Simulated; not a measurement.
# Cl on Ni(111): change of the work function, part 2 of 6

How does Cl on the hcp site change the work function of Ni(111) as the layer fills?

Plane-wave DFT, PBE, built-in PAW (the session's first sound run).

So far, work function, upper face (eV): step 2 (the clean slab) 5.07.

## 3. The covered slab, k-mesh 7×7×1, coverage 0.25 ML

System of this step: Cl/Ni(111). The cell holds 17 atoms: 16 Ni and 1 Cl. Its edges and angles: a = 4.978 Å, b = 4.978 Å, c = 25.953 Å, α = 90.0°, β = 90.0°, γ = 60.0°. Vacuum lies along c.

The clean slab as it ended is repeated in the plane and the adsorbate is set on one face; the cell's size fixes the coverage, and the k-mesh shrinks with it to keep the sampling density about even. Adsorbate and upper layers relax, since the dipole depends on the height.

input.yaml

```yaml
crystal:
  lattice:
    - [4.9780317395, 0.0, 0.0]
    - [2.4890158698, 4.3111019473, 0.0]
    - [0.0, 0.0, 25.9527410432]
  atoms:
    - { symbol: Ni, position: [0.0, 0.0, 0.3467841792], spin: 0.7 }
    - { symbol: Ni, position: [0.1666666667, 0.1666666667, 0.4250908576], spin: 0.71 }
    - { symbol: Ni, position: [0.3333333333, 0.3333333333, 0.5031450761], spin: 0.71 }
    - { symbol: Ni, position: [0.0, 0.0, 0.5804527144], spin: 0.7 }
    - { symbol: Ni, position: [0.0, 0.5, 0.3467841792], spin: 0.7 }
    - { symbol: Ni, position: [0.1666666667, 0.6666666667, 0.4250908576], spin: 0.71 }
    - { symbol: Ni, position: [0.3333333333, 0.8333333333, 0.5031450761], spin: 0.71 }
    - { symbol: Ni, position: [0.0, 0.5, 0.5804527144], spin: 0.7 }
    - { symbol: Ni, position: [0.5, 0.0, 0.3467841792], spin: 0.7 }
    - { symbol: Ni, position: [0.6666666667, 0.1666666667, 0.4250908576], spin: 0.71 }
    - { symbol: Ni, position: [0.8333333333, 0.3333333333, 0.5031450761], spin: 0.71 }
    - { symbol: Ni, position: [0.5, 0.0, 0.5804527144], spin: 0.7 }
    - { symbol: Ni, position: [0.5, 0.5, 0.3467841792], spin: 0.7 }
    - { symbol: Ni, position: [0.6666666667, 0.6666666667, 0.4250908576], spin: 0.71 }
    - { symbol: Ni, position: [0.8333333333, 0.8333333333, 0.5031450761], spin: 0.71 }
    - { symbol: Ni, position: [0.5, 0.5, 0.5804527144], spin: 0.7 }
    - { symbol: Cl, position: [0.3333333333, 0.3333333333, 0.6532158208] }
magnetization:
  spin_polarized: true
kpoints:
  mp_grid: { grid: [7, 7, 1] }
hamiltonian:
  xc: pbe
scf:
  occupations: { method: fermi_dirac, width: 0.1 }
  convergence: { dr2_threshold: 1.0e-08 }
efield:
  axis: 3
  dipole_correction: true
  ramp_position: 0.97
  ramp_width: 0.06
relax:
  f_tol: 0.02
  max_steps: 60
  constraints: [{ sites: [0, 1, 4, 5, 8, 9, 12, 13] }]
output:
  bader: true
  dos: { projected: true, e_range: [-8, 4] }
  write_potential: true
  write_density: true
  volumetric_format: npy
  elf: true
```

Command:

```sh
> dft run input.yaml --threads 4 --pin off --max-ram 12288MiB --backend cpu --events-out ev --progress --plain --runs-dir out
```

Numbers of over 12 decimals in the logs are rounded to 6 here.

The log of the run:

```text
[...]
Crystal: 17 atoms, lattice volume = 556.967 Å³
Basis set: ecut = 420 eV, 10905 PW (Γ), exchange–correlation on 72×72×360 points (8 copies of the dense FFT grid, shifted against one another)
Bands: 184, of which v1, the nominal top of the filled ones, is band 148 counted from 1 (147 counted from 0)
Symmetry: 6 space group operations
k-points: 8 of 49 (time reversal used)
[...]
Starting moments: Σ|m| = 11.28 μB on 16 of 17 sites
[...]
SCF iter   1: F=—  HF=-94496.589304 eV  |F-HF|=—  |Δ(HF+E_count)|=         —  Δρ=2.79e-2 (↑1.11e-2 ↓2.79e-2)  dr2=1.45e1  dr2_m=1.03e0  M=11.978 μB ∫|m|=12.600 μB  β_m=1.00  ethr=3.10e-3  p=-0.000 e·Å  D=-2.87e-7 V/Å  ΔV_dip=0.00 eV  dr2_dipole=5.73e-1  V_vac-E_F(+/−)=7.18/7.18 eV  ⟨swp⟩=9.4  Hψ=14567  notcnv=0  defer=216
[...]
SCF iter  17: F=-94512.160820 eV  HF=-94512.160820 eV  |F-HF|=2.26e-9  |Δ(HF+E_count)|=   4.58e-9  Δρ=4.85e-7 (↑2.56e-7 ↓4.85e-7)  dr2=3.84e-9  dr2_m=1.56e-10  M=10.689 μB ∫|m|=12.274 μB  ethr=1.35e-12  p=-0.020 e·Å  D=-6.38e-3 V/Å  ΔV_dip=0.17 eV  dr2_dipole=2.64e-10  V_vac-E_F(+/−)=5.24/5.07 eV  ⟨swp⟩=13.5  Hψ=23483  notcnv=0
SCF 1 converged in 17 iterations: F = -94512.160820 eV  dr2 = 3.84e-9
[...]
relax step   1: F+E_penalty+E_count = -94512.16082002 eV  Δ(F+E_penalty+E_count) = +0.000e0 eV  max|allowed force component| = 5.190e-1 eV/Å  Δτ_max = 0.0000 Å  (17 SCF iters, accepted)
[...]
SCF iter  14: F=-94512.184660 eV  HF=-94512.184660 eV  |F-HF|=6.77e-9  |Δ(HF+E_count)|=   3.29e-9  Δρ=8.29e-7 (↑2.92e-7 ↓8.29e-7)  dr2=8.59e-9  dr2_m=5.35e-10  M=10.667 μB ∫|m|=12.250 μB  ethr=1.00e-12  p=-0.013 e·Å  D=-4.22e-3 V/Å  ΔV_dip=0.11 eV  dr2_dipole=1.67e-9  V_vac-E_F(+/−)=5.18/5.07 eV  ⟨swp⟩=10.4  Hψ=20810  notcnv=0
SCF 2 converged in 14 iterations: F = -94512.184660 eV  dr2 = 8.59e-9
relax step   2: F+E_penalty+E_count = -94512.18465985 eV  Δ(F+E_penalty+E_count) = -2.384e-2 eV  max|allowed force component| = 4.000e-1 eV/Å  Δτ_max = 0.0193 Å  (14 SCF iters, accepted)
SCF iter   1: F=—  HF=-94512.215999 eV  |F-HF|=—  |Δ(HF+E_count)|=         —  Δρ=2.29e-3 (↑1.62e-3 ↓2.29e-3)  dr2=8.38e-2  dr2_m=7.95e-3  M=10.603 μB ∫|m|=12.184 μB  β_m=1.00  ethr=2.28e-4  p=-0.013 e·Å  D=-4.22e-3 V/Å  ΔV_dip=0.11 eV  dr2_dipole=2.81e-2  V_vac-E_F(+/−)=5.16/5.05 eV  ⟨swp⟩=4.2  Hψ=6779  notcnv=0  defer=290
[...]
SCF iter  14: F=-94512.213104 eV  HF=-94512.213104 eV  |F-HF|=1.37e-9  |Δ(HF+E_count)|=   1.14e-8  Δρ=5.96e-7 (↑3.85e-7 ↓5.96e-7)  dr2=4.56e-9  dr2_m=3.12e-10  M=10.583 μB ∫|m|=12.159 μB  ethr=1.36e-12  p=0.008 e·Å  D=2.53e-3 V/Å  ΔV_dip=-0.07 eV  dr2_dipole=3.24e-10  V_vac-E_F(+/−)=5.01/5.07 eV  ⟨swp⟩=11.2  Hψ=20520  notcnv=0
SCF 3 converged in 14 iterations: F = -94512.213104 eV  dr2 = 4.56e-9
relax step   3: F+E_penalty+E_count = -94512.21310415 eV  Δ(F+E_penalty+E_count) = -2.844e-2 eV  max|allowed force component| = 6.261e-2 eV/Å  Δτ_max = 0.0595 Å  (14 SCF iters, accepted)
[...]
relax step   4: F+E_penalty+E_count = -94512.21344552 eV  Δ(F+E_penalty+E_count) = -3.414e-4 eV  max|allowed force component| = 2.727e-2 eV/Å  Δτ_max = 0.0086 Å  (11 SCF iters, accepted)
SCF iter   1: F=—  HF=-94512.213826 eV  |F-HF|=—  |Δ(HF+E_count)|=         —  Δρ=9.52e-5 (↑7.05e-5 ↓9.52e-5)  dr2=2.03e-4  dr2_m=1.13e-5  M=10.595 μB ∫|m|=12.173 μB  β_m=1.00  ethr=7.53e-7  p=0.005 e·Å  D=1.70e-3 V/Å  ΔV_dip=-0.04 eV  dr2_dipole=3.03e-5  V_vac-E_F(+/−)=5.03/5.07 eV  ⟨swp⟩=2.1  Hψ=5125  notcnv=0  defer=25
[...]
SCF iter  13: F=-94512.213534 eV  HF=-94512.213534 eV  |F-HF|=5.15e-9  |Δ(HF+E_count)|=  4.51e-10  Δρ=5.13e-7 (↑5.42e-8 ↓5.13e-7)  dr2=4.87e-9  dr2_m=3.01e-10  M=10.594 μB ∫|m|=12.172 μB  ethr=1.00e-12  p=0.006 e·Å  D=1.81e-3 V/Å  ΔV_dip=-0.05 eV  dr2_dipole=1.22e-9  V_vac-E_F(+/−)=5.03/5.07 eV  ⟨swp⟩=8.6  Hψ=16099  notcnv=0
SCF 5 converged in 13 iterations: F = -94512.213534 eV  dr2 = 4.87e-9
relax step   5: F+E_penalty+E_count = -94512.21353405 eV  Δ(F+E_penalty+E_count) = -8.852e-5 eV  max|allowed force component| = 3.053e-4 eV/Å  Δτ_max = 0.0018 Å  (13 SCF iters, accepted)
NSCF: frozen V_eff on 8 k-points
[...]
SCF converged after 13 iterations
Magnetization: 10.5943 μB (152.7972 up, 142.2028 down)
Absolute magnetization: 12.1840 μB (∫|ρ↑−ρ↓|, with the PAW one-centre terms)
[...]
Per-site moments (μB) at R_I (Å): [(0.698001, 1.026719), (0.701808, 1.020845), (0.730241, 1.020845), (0.760301, 0.997230), (0.704313, 1.026719), (0.701808, 1.020845), (0.682769, 0.997230), (0.680863, 0.947117), (0.704313, 1.026719), (0.701808, 1.020845), (0.682769, 0.997230), (0.680863, 0.947117), (0.704313, 1.026719), (0.696962, 1.023517), (0.682769, 0.997230), (0.680863, 0.947117), (0.061307, 0.947117)]
Free energy (F): -94512.213534 eV
[...]
Internal energy: -94511.297580 eV  (E = F + TS)
E sigma→0 (E₀):  -94511.755557 eV
Entropy (-TS):   -0.915954 eV (-53.880 meV/atom)
Fermi energy:    2.654352 eV
Dipole field:    D = 0.001780 V/Å  (p = 0.005479 e·Å, saw-weighted, corrected)
Work function:   Φ+ = 5.0263 eV   Φ− = 5.0726 eV
[...]
--- Forces (eV/Å), atoms counted from 1 ---
  atom   1  Ni     0.00000000    -0.00000000     0.14884644
  atom   2  Ni    -0.00283683    -0.00163784    -0.14867808
  atom   3  Ni    -0.00000000     0.00000000    -0.00023452
  atom   4  Ni    -0.00000000    -0.00000000     0.00018777
  atom   5  Ni    -0.00652715     0.00376845     0.13537996
  atom   6  Ni     0.00000000     0.00327569    -0.14867808
  atom   7  Ni    -0.00003547     0.00002048    -0.00024149
  atom   8  Ni     0.00013968    -0.00008064    -0.00030534
  atom   9  Ni    -0.00000000    -0.00753690     0.13537996
  atom  10  Ni     0.00283683    -0.00163784    -0.14867808
  atom  11  Ni    -0.00000000    -0.00004095    -0.00024149
  atom  12  Ni     0.00000000     0.00016128    -0.00030534
  atom  13  Ni     0.00652715     0.00376845     0.13537996
  atom  14  Ni    -0.00000000    -0.00000000    -0.10709922
  atom  15  Ni     0.00003547     0.00002048    -0.00024149
  atom  16  Ni    -0.00013968    -0.00008064    -0.00030534
  atom  17  Cl     0.00000000     0.00000000    -0.00013352
  max |Σ_I F_I| component: 3.21e-5 eV/Å
--- Band table (eV; the first three rows and the last of 16) ---
  k-point 0 ↑: bands = [... 144 lower, 2.0966, 2.1580, 2.1729, 2.1729, 2.2425, 2.2427, 2.2427, 2.3293, ... 32 higher]
  k-point 1 ↑: bands = [... 144 lower, 2.0462, 2.0672, 2.0677, 2.0950, 2.1362, 2.1499, 2.1634, 2.4440, ... 32 higher]
  k-point 2 ↑: bands = [... 144 lower, 1.9550, 1.9954, 2.0111, 2.0265, 2.0556, 2.0877, 2.1096, 2.1331, ... 32 higher]
  k-point 7 ↓: bands = [... 144 lower, 2.6831, 2.7047, 2.7284, 2.7647, 2.7723, 2.7950, 2.8117, 2.8346, ... 32 higher]
--- Relaxed structure (5 steps of the walk, 5 accepted, 0 SCFs on fresh bases) ---
  F+E_penalty+E_count = -94512.21353405 eV   max|allowed force component| = 3.053e-4 eV/Å
  atoms:
    - { symbol: Ni, position: [1.3061447348317426e-17, 1.3061447348317427e-17, 0.346784] }
    - { symbol: Ni, position: [0.166667, 0.166667, 0.425091] }
    - { symbol: Ni, position: [0.333333, 0.333333, 0.502725] }
    - { symbol: Ni, position: [1.2779592752939046e-17, 1.2779592752933391e-17, 0.577922] }
    - { symbol: Ni, position: [-5.551115123125783e-17, 0.500000, 0.346784] }
    - { symbol: Ni, position: [0.166667, 0.666667, 0.425091] }
    - { symbol: Ni, position: [0.335950, 0.832025, 0.503338] }
    - { symbol: Ni, position: [-0.0025623, 0.501281, 0.581815] }
    - { symbol: Ni, position: [0.5, 1.3061447347913529e-17, 0.346784] }
    - { symbol: Ni, position: [0.666667, 0.166667, 0.425091] }
    - { symbol: Ni, position: [0.832025, 0.335950, 0.503338] }
    - { symbol: Ni, position: [0.501281, -0.0025623, 0.581815] }
    - { symbol: Ni, position: [0.5, 0.5, 0.346784] }
    - { symbol: Ni, position: [0.666667, 0.666667, 0.425091] }
    - { symbol: Ni, position: [0.832025, 0.832025, 0.503338] }
    - { symbol: Ni, position: [0.501281, 0.501281, 0.581815] }
    - { symbol: Cl, position: [0.333333, 0.333333, 0.650471] }
--- Bader charges: 17 sites ---
  site symbol  charge [e]  shift [e]    m [muB]
     0     Ni     -0.0268     0.0001     0.6541
     1     Ni      0.0263     0.0001     0.6618
     2     Ni      0.0293     0.0002     0.6909
     3     Ni      0.0342     0.0001     0.7203
     4     Ni     -0.0265     0.0001     0.6605
     5     Ni      0.0263     0.0001     0.6618
     6     Ni      0.0171     0.0000     0.6434
     7     Ni      0.1171     0.0001     0.6342
     8     Ni     -0.0265     0.0001     0.6605
     9     Ni      0.0263     0.0001     0.6618
    10     Ni      0.0171     0.0000     0.6434
    11     Ni      0.1171     0.0001     0.6342
    12     Ni     -0.0265     0.0001     0.6605
    13     Ni      0.0224     0.0001     0.6563
    14     Ni      0.0171     0.0000     0.6434
    15     Ni      0.1171     0.0001     0.6342
    16     Cl     -0.4613     0.0002     0.0731
  estimated error of the sums over rays = 3.2e-4 e
```

Run time: 10 min. Hardware: 4 threads of Arm Neoverse V1, shared host; peak memory 3.1 GiB; 39 min of CPU time.

Step by step:

```
step  energy less that of the first step (eV)  largest force component (eV/Å)
   1                                   0.0000                          0.5190
   2                                  -0.0238                          0.4000
   3                                  -0.0523                          0.0626
   4                                  -0.0526                          0.0273
   5                                  -0.0527                          0.0003
```

Forces are held to the 6 operations that the run works with; a distortion that breaks them can't arise in this run.

The atoms that moved most (Å):

```
atom      dx      dy      dz  length
Cl17   0.000   0.000  -0.071   0.071
 Ni4   0.000   0.000  -0.066   0.066
 Ni8  -0.010   0.006   0.035   0.037
Ni16   0.010   0.006   0.035   0.037
Ni12   0.000  -0.011   0.035   0.037
Ni15  -0.010  -0.006   0.005   0.012
 Ni7   0.010  -0.006   0.005   0.012
Ni11   0.000   0.011   0.005   0.012
```

Final coordinates:

```xyz
17
Lattice="4.9780 0.0000 0.0000 2.4890 4.3111 0.0000 0.0000 0.0000 25.9527" Properties=species:S:1:pos:R:3
Ni    0.0000    0.0000    9.0000
Ni    1.2445    0.7185   11.0323
Ni    2.4890    1.4370   13.0471
Ni    0.0000    0.0000   14.9987
Ni    1.2445    2.1556    9.0000
Ni    2.4890    2.8741   11.0323
Ni    3.7433    3.5869   13.0630
Ni    1.2349    2.1611   15.0997
Ni    2.4890    0.0000    9.0000
Ni    3.7335    0.7185   11.0323
Ni    4.9780    1.4483   13.0630
Ni    2.4890   -0.0110   15.0997
Ni    3.7335    2.1556    9.0000
Ni    4.9780    2.8741   11.0323
Ni    6.2128    3.5869   13.0630
Ni    3.7431    2.1611   15.0997
Cl    2.4890    1.4370   16.8815
```

Numbers from this step:

* energy at zero smearing: -94511.7556 eV
* total moment: 10.59 μB
* work function, upper face: 5.026 eV
* work function, lower face: 5.073 eV
* dipole along the normal: 0.005479 e·Å
* step between the vacuum levels: -0.04622 eV

Running mean over 2.032 Å of the planar mean; the ramp of the sawtooth is left out. Table of electron's electrostatic potential energy less the Fermi level by z:

```
z (Å)  electron's electrostatic potential energy less the Fermi level (eV)
  3.5                                                                 5.07
  4.0                                                                 5.07
  4.5                                                                 5.07
  5.0                                                                 5.07
  5.5                                                                 5.06
  6.0                                                                 5.02
  6.5                                                                 4.89
  7.0                                                                 4.38
  7.5                                                                 2.27
  8.0                                                                -3.19
  8.5                                                                -8.40
  9.0                                                                -10.1
  9.5                                                                -10.3
 10.0                                                                -10.3
 10.5                                                                -10.4
 11.0                                                                -10.4
 11.5                                                                -10.4
 12.0                                                                -10.5
 12.5                                                                -10.4
 13.0                                                                -10.4
 13.5                                                                -10.5
 14.0                                                                -10.5
 14.5                                                                -10.5
 15.0                                                                -10.4
 15.5                                                                -9.73
 16.0                                                                -6.29
 16.5                                                                -1.54
 17.0                                                                0.956
 17.5                                                                 2.12
 18.0                                                                 3.53
 18.5                                                                 4.62
 19.0                                                                 4.95
 19.5                                                                 5.01
 20.0                                                                 5.02
 20.5                                                                 5.03
 21.0                                                                 5.03
 21.5                                                                 5.03
 22.0                                                                 5.03
 22.5                                                                 5.03
```

The density of states has structure finer than the step of the table below, so its rows give means over 0.5 eV, whole bins alone (the curve runs from -8 to 1.98 eV). Peaks (eV: height): total -2.08: 58.6, -1.68: 56.1, -1.59: 71.0, -1.29: 59.3, -0.99: 65.3, -0.66: 81.2, -0.60: 71.1; up -2.17: 34.6, -2.08: 40.7, -1.68: 32.1, -1.56: 39.3, -0.93: 32.1, -0.66: 52.6, -0.60: 48.9; down -1.59: 38.0, -1.53: 35.9, -1.41: 34.7, -0.99: 38.4, 0.12: 40.1, 0.18: 41.4, 0.24: 34.7.

Density of states against energy, zero at the Fermi level; means over each step; values in states/eV a cell:

```
energy (eV)  total     up   down
       -7.5   1.20  0.594  0.602
       -7.0   2.24   1.11   1.12
       -6.5   2.57   1.31   1.27
       -6.0   4.77   2.51   2.26
       -5.5   4.58   2.56   2.01
       -5.0   9.57   5.03   4.53
       -4.5   10.0   6.59   3.42
       -4.0   20.1   13.7   6.44
       -3.5   23.8   12.9   10.8
       -3.0   26.4   14.0   12.4
       -2.5   34.2   22.3   12.0
       -2.0   40.3   23.1   17.3
       -1.5   49.3   22.0   27.2
       -1.0   44.1   26.9   17.1
       -0.5   41.1   20.1   21.0
        0.0   29.0   2.96   26.1
        0.5   10.5   2.92   7.54
        1.0   5.91   2.36   3.56
        1.5   5.09   2.67   2.42
```

Projected DOS per atom over height of the atomic layer and energy from the Fermi level. Layers: Ni4 Ni4 Ni4 Ni4 Cl from below.

Values in states/eV, 22 rows by 5 columns, each cell a mean:
```
0.27 0.23 0.21 0.25 0.10
0.24 0.22 0.21 0.24 0.12
0.38 0.34 0.34 0.34 0.16
0.86 0.84 0.88 0.94 0.27
1.91 1.75 1.67 1.62 0.30
2.78 2.38 2.31 2.72 0.39
3.25 2.55 2.43 3.04 0.33
3.47 2.50 2.59 2.96 0.26
2.93 2.14 2.13 2.81 0.24
2.46 2.46 2.47 2.32 0.19
1.60 1.87 1.82 1.72 0.18
1.21 1.73 1.79 1.32 0.30
0.94 1.53 1.67 1.08 0.64
0.64 1.31 1.28 0.58 0.68
0.40 0.77 0.71 0.36 1.13
0.25 0.30 0.34 0.53 3.89
0.13 0.20 0.20 0.22 1.19
0.15 0.17 0.24 0.27 1.51
0.08 0.15 0.11 0.15 0.53
0.08 0.16 0.14 0.13 0.24
0.06 0.12 0.12 0.08 0.10
0.02 0.08 0.09 0.03 0.02
```
Columns: height of the atomic layer (Å) from 9 to 16.9 (not evenly spaced); rows upwards: energy from the Fermi level (eV) from -7.96 to 1.95.

Projected DOS per atom, spin up over height of the atomic layer and energy from the Fermi level. Layers: Ni4 Ni4 Ni4 Ni4 Cl from below.

Ten even steps from '_' (0.01 states/eV) to '@' (2.01 states/eV), each cell a mean:
```
__________
__________
__________
__________
__________
++**++++..
@@####@@..
##++****__
%%====**__
%%####%%__
==++++==__
--====--__
::==++--..
::====....
..::::..::
______..@@
________--
________==
________..
__________
__________
__________
```
Columns: height of the atomic layer (Å) from 9 to 16.9 (not evenly spaced); rows upwards: energy from the Fermi level (eV) from -7.96 to 1.95.

Projected DOS per atom, spin down over height of the atomic layer and energy from the Fermi level. Layers: Ni4 Ni4 Ni4 Ni4 Cl from below.

Ten even steps from '_' (0.01 states/eV) to '@' (2.03 states/eV), each cell a mean:
```
__________
__________
..________
--------__
%%######__
##++++##__
**++==++__
@@****##__
**++**##__
--====--__
--------__
::====::__
..::::....
..::::__..
__....__--
______..@@
________::
________--
________..
__________
__________
__________
```
Columns: height of the atomic layer (Å) from 9 to 16.9 (not evenly spaced); rows upwards: energy from the Fermi level (eV) from -7.96 to 1.95.

Site moment by atom:

```
atom  site moment (μB)
 Ni1             0.698
 Ni2             0.702
 Ni3             0.730
 Ni4             0.760
 Ni5             0.704
 Ni6             0.702
 Ni7             0.683
 Ni8             0.681
 Ni9             0.704
Ni10             0.702
Ni11             0.683
Ni12             0.681
Ni13             0.704
Ni14             0.697
Ni15             0.683
Ni16             0.681
Cl17             0.061
```

Spin density in the ca plane at fractional y = 0.333, with atoms of Ni and Cl within 0.2 Å of it.

Ten even steps from '0' (0.0 e/Å³) to '9' (2.0 e/Å³), each cell a mean:
```
00000000000001100000000000000000000000000000
00000000000005820000000000000000000000000000
00000000000004610000000000000000000000000000
00000000000000100000000000000000000000000000
00000000000000000000000000000000000000000000
00000000000000000000000000000000000000000000
00000000000000000000000000000000000000000000
00000000000003410000000000000000000000000000
00000000000017920000000000000000000000000000
00000000000002310000000000000000000000000000
00000000000000000000000000000000000000000000
00000000000000000000000000000000000000000000
00000000000000000000000000000000000000000000
```
Columns run along c (16.0 Å, from fractional 0.31 to 0.92 of the cell), rows up along a (5.0 Å). Atoms in or near the plane, at fractional coordinates: Ni at (0.50, 0.33), Ni at (0.50, 0.83), Cl at (0.65, 0.33).

(Part 2 of 6 ends here.)

[Logs are printed without paths, hosts, clocks, repeated set-up lines and the standing remarks that a program may print on its own settings, such as how far it seeks lower states.]

[Hosts, paths, dates, database ids (printed as entryN), source tags and the programs' standing remarks are cut or masked in the printed files.]

[Maps of the electrostatic potential energy from the program leave out the sawtooth potential of an applied field or a dipole correction, so their vacuum need not be flat; planar profiles and work functions include it.]
